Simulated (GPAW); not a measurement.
# HfS2 (1T monolayer): G0W0 on several meshes in GPAW

Aim: the GW shift of HfS2 (1T monolayer) against the k mesh.

Method: LDA and many-body steps on it, plane waves, in GPAW 26.7.0.

### 1. Set-up

The cell holds 3 atoms: 1 Hf and 2 S. Cell: a = 3.565 Å, b = 3.565 Å, c = 14.300 Å, α = 90.0°, β = 90.0°, γ = 120.0°. Vacuum lies along c.

Coordinates:

```xyz
3
Lattice="3.5649 0.0000 0.0000 -1.7825 3.0873 0.0000 0.0000 0.0000 14.3000" Properties=species:S:1:pos:R:3
Hf    0.0000    0.0000    7.1500
S     0.0000    2.0582    8.5891
S     1.7825    1.0291    5.7109
```

The structure was relaxed with LDA. The runs that relaxed it are not among those shown. Spin-orbit coupling is left out unless a step names it.

### 2. Empty states on the mesh, 9×9×1 mesh, 265 bands

This step: GPAW 26.7.0; DFT, LDA, plane waves, PAW.

The sums over transitions need many empty states on a uniform mesh; this step solves for them.

Contents of run.py:

```python
import json
import numpy as np
from gpaw.mpi import world
from gpaw import GPAW

calc = GPAW('gs.gpw').fixed_density(kpts={'size': (9, 9, 1), 'gamma': True},
    parallel={'domain': 1, 'band': 1},
    txt='nscf.txt')
calc.diagonalize_full_hamiltonian(nbands=265)
calc.write('full.gpw', mode='all')
res = {}
kpts = calc.get_ibz_k_points()
res['kpts'] = kpts
res['eigenvalues'] = [calc.get_eigenvalues(kpt=k) for k in range(len(kpts))]
res['n_electrons'] = calc.get_number_of_electrons()

if world.rank == 0:
    with open('result.json', 'w') as f:
        json.dump(res, f, default=lambda x: x.tolist())
```

On the command line:

```sh
$ mpirun -n 4 gpaw python run.py
```

Numbers of over 12 decimals in the logs are rounded to 6 here.

The program printed:

```text
Diagonalizing LCAO Hamiltonian
Converting LCAO to pw mode
convergence criteria:
- Maximum integral of absolute [eigenst]ate change: 4e-08 eV^2 / valence electron
maximum number of iterations: 100

SCF iterations
|iter     |     time |      energy | eigst |  dens |
|iter:   1|  |             | +0.68 |       |
|iter:   2|  |             | -0.59 |       |
|iter:   3|  |             | -1.63 |       |
[...]
|iter:  11|  |             | -6.45 |       |
|iter:  12|  |             | -7.07 |       |
|iter:  13|  |             | -7.50c|       |
SCF steps: 13
  __  _  _
 | _ |_)|_||  |
 |__||  | ||/\| - 26.7.0

Input parameters:
  mode=PW(ecut=450.000000),
  convergence={'density': 1e-06, 'bands': -3},
  gpts=array([18, 18, 70]),
  kpts=MonkhorstPack(size=(9, 9, 1), gamma=True),
  maxiter=100,
  nbands=19,
  occupations=Occupations(name='fermi-dirac', width=0.001, fixmagmom=False),
  parallel={'domain': 1, 'band': 1},
  xc=XC(name='LDA')
Matrix size: 3421x3421
# Writing to full.gpw (mode='all')
  [... matrices ...]

timing:  # [seconds]
  Total: 116.198  # ━━━━━━━━━━━━━━━━━━━━━━━━━━━━━━━━━━━━━━━━━━━━━━━━━━━━━━━━━
```

It took 2 min on 4 MPI ranks of Arm Neoverse V1, shared host; peak memory 4.5 GiB; 8.2 min of CPU time.

Numbers from this step:

- gap: 1.023 eV
- k of the valence top: 0, 0, 0
- k of the conduction bottom: 0.4444, 0, 0
- least direct gap: 1.873 eV
- k points computed: 12
- lowest point of the top converged band, above the valence top: 75.4816 eV

On this mesh the gap is 1.023 eV.

### 3. 9×9×1

Now the one-shot GW correction: screening in the RPA, then the self-energy of the levels asked for.

This step: G0W0 on LDA, plane waves, PAW.

Contents of run.py:

```python
import json
import numpy as np
from gpaw.mpi import world
from gpaw.response.g0w0 import G0W0

gw = G0W0('full.gpw',
    filename='gw',
    kpts=[0, 9],
    bands=(10, 14),
    ecut=48,
    nbands=118,
    truncation='2D',
    integrate_gamma='sphere',
    q0_correction=True,
    frequencies={'type': 'nonlinear', 'domega0': 0.15, 'omega2': 15.0},
    eta=0.1,
    nblocksmax=True)
gw.calculate()
res = {mode: {k: v for k, v in r.items() if k != 'sigma_eskwn'}
       for mode, r in gw.all_results.items()}

if world.rank == 0:
    with open('result.json', 'w') as f:
        json.dump(res, f, default=lambda x: x.tolist())
```

On the command line:

```sh
$ mpirun -n 4 gpaw python run.py
```

The program printed:

```text
Using integrator: PointIntegrator
NonLinearFrequencyDescriptor(from 0.000 to 108.481 eV, 182 points)
Nonperiodic BCs:  [False False  True]
Using integrator: PointIntegrator
NonLinearFrequencyDescriptor(from 0.000 to 108.481 eV, 182 points)
Nonperiodic BCs:  [False False  True]
Applying analytical 2D correction to W:
    Evaluating Gamma point contribution to W on a 17x17x1 grid
  ___  _ _ _
 |   || | | |
 | | || | | |
 |__ ||_____|
 |___|

BZ k-points: Symmetries present (total): 12

  [... matrices ...]
81 k-points: 9 x 9 x 1 Monkhorst-Pack grid
12 k-points in the irreducible part of the Brillouin zone
       k-points in crystal coordinates                weights
   0:     0.00000000    0.00000000    0.00000000          1/81
   1:     0.11111111    0.00000000    0.00000000          6/81
   2:     0.22222222   -0.11111111    0.00000000          6/81
   3:     0.22222222    0.00000000    0.00000000          6/81
   4:     0.33333333   -0.11111111    0.00000000         12/81
   5:     0.33333333    0.00000000    0.00000000          6/81
   6:     0.33333333    0.33333333    0.00000000          2/81
   7:     0.44444444   -0.22222222    0.00000000          6/81
   8:     0.44444444   -0.11111111    0.00000000         12/81
   9:     0.44444444    0.00000000    0.00000000          6/81
          ...
  11:     0.44444444    0.44444444    0.00000000          6/81

Distributing spins, k-points and bands (1 x 2 x 4) over 1 process
Number of blocks: 4

Quasi particle states:
k-points (IBZ indices): [0, 9]
Band range: (10, 14)
  [... matrices ...]
Computational parameters:
Plane wave cut-off: 48 eV
Number of bands: 118
Coulomb cutoff: 2D
Broadening: 0.1 eV

fxc modes: GW
Kernel: RPA
Using full-frequency real axis integration
Summing all q:

Calculating screened Coulomb potential
2D Coulomb truncation
NonLinearFrequencyDescriptor(from 0.000 to 108.481 eV, 182 points)
Removing empty qpoint cache files...

Calculating chi0 body with:
    Ground state adapter containing:
    Number of spins: 1
    Number of kpoints: 81
    Number of irreducible kpoints: 12
    Number of completely occupied states: 12
    Number of partially occupied states: 12
    Occupied states memory: 4.15283203125 M / cpu

    Linear response parametrization:
    q_c: [0.0, 0.0, 0.0]
    Number of frequency points: 182
    Planewave cutoff: 48.0
    Number of bands: 118
    Number of planewaves: 101
    Broadening (eta): 0.1
    comm.size: 4
    kncomm.size: 1
    blockcomm.size: 4

    Memory estimate of potentially large arrays:
        chi0_wGG: 7.082298 M / cpu
Integrating chi0 body.

Symmetries of q_c:
    Direct symmetries (Uq -> q): 12
    Indirect symmetries (TUq -> q): 0
In total 12 allowed symmetries.

  [... matrices ...]
12 groups of equivalent kpoints. 85.185185% reduction.

Integral kind: spectral function
Integrating chi0 head and wings.

Symmetries of q_c:
    Direct symmetries (Uq -> q): 12
    Indirect symmetries (TUq -> q): 0
In total 12 allowed symmetries.

  [... matrices ...]
12 groups of equivalent kpoints. 85.185185% reduction.

Integral kind: spectral function wings

Calculating chi0 body with:
    Ground state adapter containing:
    Number of spins: 1
    Number of kpoints: 81
    Number of irreducible kpoints: 12
    Number of completely occupied states: 12
    Number of partially occupied states: 12
[... the further q-points ...]

Results:
f:      Occupation numbers
eps:     KS-eigenvalues [eV]
vxc:     KS vxc [eV]
exx:     Exact exchange [eV]
sigma:   Self-energies [eV]
dsigma:  Self-energy derivatives
Z:       Renormalization factors
qp:      QP-energies [eV]

k-point 0 (0): (0.000, 0.000, 0.000)                GW
band       f     eps     vxc     exx   sigma  dsigma       Z      qp
                                                                   GW
  10   1.000  -1.554 -16.318 -18.215   1.690  -0.344   0.744  -1.707
  11   1.000  -1.554 -16.318 -18.215   1.690  -0.344   0.744  -1.707
  12   0.000   0.320 -16.456 -11.033  -3.470  -0.338   0.747   1.780
  13   0.000   0.320 -16.456 -11.032  -3.470  -0.338   0.747   1.780

k-point 1 (9): (0.444, 0.000, 0.000)                GW
band       f     eps     vxc     exx   sigma  dsigma       Z      qp
                                                                   GW
  10   1.000  -2.954 -15.016 -17.853   2.332  -0.401   0.714  -3.315
  11   1.000  -2.652 -15.847 -18.379   2.143  -0.367   0.732  -2.937
  12   0.000  -0.531 -15.025 -10.486  -2.863  -0.333   0.750   0.727
  13   0.000   2.496 -18.665 -11.915  -4.490  -0.367   0.732   4.149
```

The job ended after 2.4 min (4 MPI ranks; peak memory 1.9 GiB).

This step gave:

| Quantity | Value |
| --- | --- |
| G0W0 gap on the points computed | 2.434 eV |
| least direct G0W0 gap on the computed points | 3.487 eV |
| Z at the valence top | 0.7438 |
| Z at the conduction bottom | 0.7504 |
| starting gap on the mesh | 1.023 eV |
| k of the valence top | 0, 0, 0 |
| k of the conduction bottom | 0.4444, 0, 0 |

The gap on the mesh goes from 1.02 eV to 2.43 eV, a correction of +1.41 eV.

### 4. Empty states on the mesh, 6×6×1 mesh, 128 bands

This step: DFT, LDA, plane waves, PAW.

Contents of run.py:

```python
import json
import numpy as np
from gpaw.mpi import world
from gpaw import GPAW

calc = GPAW('gs.gpw').fixed_density(kpts={'size': (6, 6, 1), 'gamma': True},
    nbands=149,
    convergence={'bands': 128},
    txt='nscf.txt')
calc.write('full.gpw', mode='all')
res = {}
kpts = calc.get_ibz_k_points()
res['kpts'] = kpts
res['eigenvalues'] = [calc.get_eigenvalues(kpt=k) for k in range(len(kpts))]
res['n_electrons'] = calc.get_number_of_electrons()

if world.rank == 0:
    with open('result.json', 'w') as f:
        json.dump(res, f, default=lambda x: x.tolist())
```

On the command line:

```sh
$ mpirun -n 4 gpaw python run.py
```

The program printed:

```text
Diagonalizing LCAO Hamiltonian
Converting LCAO to pw mode
convergence criteria:
- Maximum integral of absolute [eigenst]ate change: 4e-08 eV^2 / valence electron
maximum number of iterations: 100

SCF iterations
|iter     |     time |      energy | eigst |  dens |
|iter:   1|  |             | +4.09 |       |
|iter:   2|  |             | +2.84 |       |
|iter:   3|  |             | +1.70 |       |
[...]
|iter:  13|  |             | -6.62 |       |
|iter:  14|  |             | -7.16 |       |
|iter:  15|  |             | -7.61c|       |
SCF steps: 15
  __  _  _
 | _ |_)|_||  |
 |__||  | ||/\| - 26.7.0

Input parameters:
  mode=PW(ecut=450.000000),
  convergence={'bands': 128},
  gpts=array([18, 18, 70]),
  kpts=MonkhorstPack(size=(6, 6, 1), gamma=True),
  maxiter=100,
  nbands=149,
  occupations=Occupations(name='fermi-dirac', width=0.001, fixmagmom=False),
  parallel={},
  xc=XC(name='LDA')
# Writing to full.gpw (mode='all')
  [... matrices ...]

timing:  # [seconds]
  Total: 0.040  # ━━━━━━━━━━━━━━━━━━━━━━━━━━━━━━━━━━━━━━━━━━━━━━━━━━━━━━━━━━━
```

It took 33 s on 4 MPI ranks; peak memory 0.88 GiB; 2.2 min of CPU time.

This step gave:

```yaml
gap: 1.002 eV
k_of_the_valence_top: 0, 0, 0
k_of_the_conduction_bottom: 0.5, 0.5, 0
least_direct_gap: 1.873 eV
k_points_computed: 7
lowest_point_of_the_top_converged_band_above_the_valence_top: 45.88 eV
```

On this mesh the gap is 1.002 eV.

### 5. 6×6×1

This step: G0W0 on LDA, plane waves, PAW.

Contents of run.py:

```python
import json
import numpy as np
from gpaw.mpi import world
from gpaw.response.g0w0 import G0W0

gw = G0W0('full.gpw',
    filename='gw',
    kpts=[0, 6],
    bands=(10, 14),
    ecut=48,
    nbands=118,
    truncation='2D',
    integrate_gamma='sphere',
    q0_correction=True,
    frequencies={'type': 'nonlinear', 'domega0': 0.15, 'omega2': 15.0},
    eta=0.1,
    nblocksmax=True)
gw.calculate()
res = {mode: {k: v for k, v in r.items() if k != 'sigma_eskwn'}
       for mode, r in gw.all_results.items()}

if world.rank == 0:
    with open('result.json', 'w') as f:
        json.dump(res, f, default=lambda x: x.tolist())
```

On the command line:

```sh
$ mpirun -n 4 gpaw python run.py
```

The program printed:

```text
Using integrator: PointIntegrator
NonLinearFrequencyDescriptor(from 0.000 to 108.481 eV, 182 points)
Nonperiodic BCs:  [False False  True]
Using integrator: PointIntegrator
NonLinearFrequencyDescriptor(from 0.000 to 108.481 eV, 182 points)
Nonperiodic BCs:  [False False  True]
Applying analytical 2D correction to W:
    Evaluating Gamma point contribution to W on a 25x25x1 grid
  ___  _ _ _
 |   || | | |
 | | || | | |
 |__ ||_____|
 |___|

BZ k-points: Symmetries present (total): 12

  [... matrices ...]
36 k-points: 6 x 6 x 1 Monkhorst-Pack grid + [1/12,1/12,0.000000]
7 k-points in the irreducible part of the Brillouin zone
       k-points in crystal coordinates                weights
   0:     0.00000000    0.00000000    0.00000000          1/36
   1:     0.16666667    0.00000000    0.00000000          6/36
   2:     0.33333333   -0.16666667    0.00000000          6/36
   3:     0.33333333    0.00000000    0.00000000          6/36
   4:     0.33333333    0.33333333    0.00000000          2/36
   5:     0.50000000    0.33333333    0.00000000         12/36
   6:     0.50000000    0.50000000    0.00000000          3/36

Distributing spins, k-points and bands (1 x 2 x 4) over 1 process
Number of blocks: 4

Quasi particle states:
k-points (IBZ indices): [0, 6]
Band range: (10, 14)
  [... matrices ...]
Computational parameters:
Plane wave cut-off: 48 eV
Number of bands: 118
Coulomb cutoff: 2D
Broadening: 0.1 eV

fxc modes: GW
Kernel: RPA
Using full-frequency real axis integration
Summing all q:

Calculating screened Coulomb potential
2D Coulomb truncation
NonLinearFrequencyDescriptor(from 0.000 to 108.481 eV, 182 points)
Removing empty qpoint cache files...

Calculating chi0 body with:
    Ground state adapter containing:
    Number of spins: 1
    Number of kpoints: 36
[...]
q_c: [1.3877787807814457e-17, 1.3877787807814457e-17, 0.0]
    Number of frequency points: 182
    Planewave cutoff: 48.0
    Number of bands: 118
    Number of planewaves: 101
    Broadening (eta): 0.1
    comm.size: 4
    kncomm.size: 1
    blockcomm.size: 4

    Memory estimate of potentially large arrays:
        chi0_wGG: 7.082298 M / cpu
Integrating chi0 body.

Symmetries of q_c:
    Direct symmetries (Uq -> q): 12
    Indirect symmetries (TUq -> q): 0
In total 12 allowed symmetries.

  [... matrices ...]
7 groups of equivalent kpoints. 80.555556% reduction.

Integral kind: spectral function
Integrating chi0 head and wings.

Symmetries of q_c:
    Direct symmetries (Uq -> q): 12
    Indirect symmetries (TUq -> q): 0
In total 12 allowed symmetries.

  [... matrices ...]
7 groups of equivalent kpoints. 80.555556% reduction.

Integral kind: spectral function wings

Calculating chi0 body with:
    Ground state adapter containing:
    Number of spins: 1
    Number of kpoints: 36
    Number of irreducible kpoints: 7
    Number of completely occupied states: 12
    Number of partially occupied states: 12
[... the further q-points ...]

Results:
f:      Occupation numbers
eps:     KS-eigenvalues [eV]
vxc:     KS vxc [eV]
exx:     Exact exchange [eV]
sigma:   Self-energies [eV]
dsigma:  Self-energy derivatives
Z:       Renormalization factors
qp:      QP-energies [eV]

k-point 0 (0): (0.000, 0.000, 0.000)                GW
band       f     eps     vxc     exx   sigma  dsigma       Z      qp
                                                                   GW
  10   1.000  -1.554 -16.318 -18.290   1.740  -0.355   0.738  -1.725
  11   1.000  -1.554 -16.318 -18.290   1.740  -0.355   0.738  -1.725
  12   0.000   0.320 -16.456 -10.977  -3.502  -0.354   0.738   1.779
[...]
k-point 1 (6): (0.500, 0.500, 0.000)                GW
band       f     eps     vxc     exx   sigma  dsigma       Z      qp
                                                                   GW
[...]
12   0.000  -0.552 -15.035 -10.473  -2.862  -0.344   0.744   0.713
  13   0.000   2.553 -18.823 -12.012  -4.503  -0.353   0.739   4.260
```

It took 42 s on 4 MPI ranks; peak memory 1.4 GiB; 2.8 min of CPU time.

Numbers from this step:

```yaml
g0w0_gap_on_the_points_computed: 2.439 eV
least_direct_g0w0_gap_on_the_computed_points: 3.505 eV
z_at_the_valence_top: 0.7380
z_at_the_conduction_bottom: 0.7443
starting_gap_on_the_mesh: 1.002 eV
k_of_the_valence_top: 0, 0, 0
k_of_the_conduction_bottom: 0.5, 0.5, 0
```

Against G0W0 in GPAW (9×9×1 mesh, 118 bands, screening to 48 eV, full frequency, Hilbert transform), the gap moves by +0.005 eV.

### 6. Side by side

Times are wall times on 4 MPI ranks of Arm Neoverse V1, shared host, good to a factor of about two.

```tsv
run	mesh	bands	screening cutoff (eV)	DFT gap (eV)	gap on the mesh (eV)	direct (eV)	time
9×9×1	9×9×1	118	48	1.023	2.434	3.487	2.4 min
6×6×1	6×6×1	118	48	1.002	2.439	3.505	42 s
```

### 7. What came out

| Quantity | Value |
| --- | --- |
| 9×9×1 | 2.434 eV |
| 6×6×1 | 2.439 eV |
| known limits | not at the basis limit; no spin-orbit coupling |

What this shows: 6×6×1: +0.005 eV against 9×9×1, −0.021 eV of it in the start. Bands and cutoff are finite, so the gap is not at the basis limit. The miss can reach some tenths of an eV and take either sign; the mesh is an error of its own. These stock PAW sets were not made for GW; the filled d or f shell of Hf lies in the frozen core, which bears on start and correction. In the G0W0 runs levels were corrected at 2 k points alone, so a gap called «on the mesh» is the least over those, and an edge elsewhere would be missed. The many-body steps are scalar-relativistic: spin-orbit coupling is not in them.

[Paths, hosts, dates, memory and timing lines, banners, echoed tables and standing remarks are left out of the program output.]

[Logs are printed without paths, hosts, clocks, repeated set-up lines and the standing remarks that a program may print on its own settings, such as how far it seeks lower states.]

[Runs of the session that timed out or met a known fault of the program may be left out.]

[Hosts, paths, dates, database ids (printed as entryN), source tags and the programs' standing remarks are cut or masked in the printed files.]
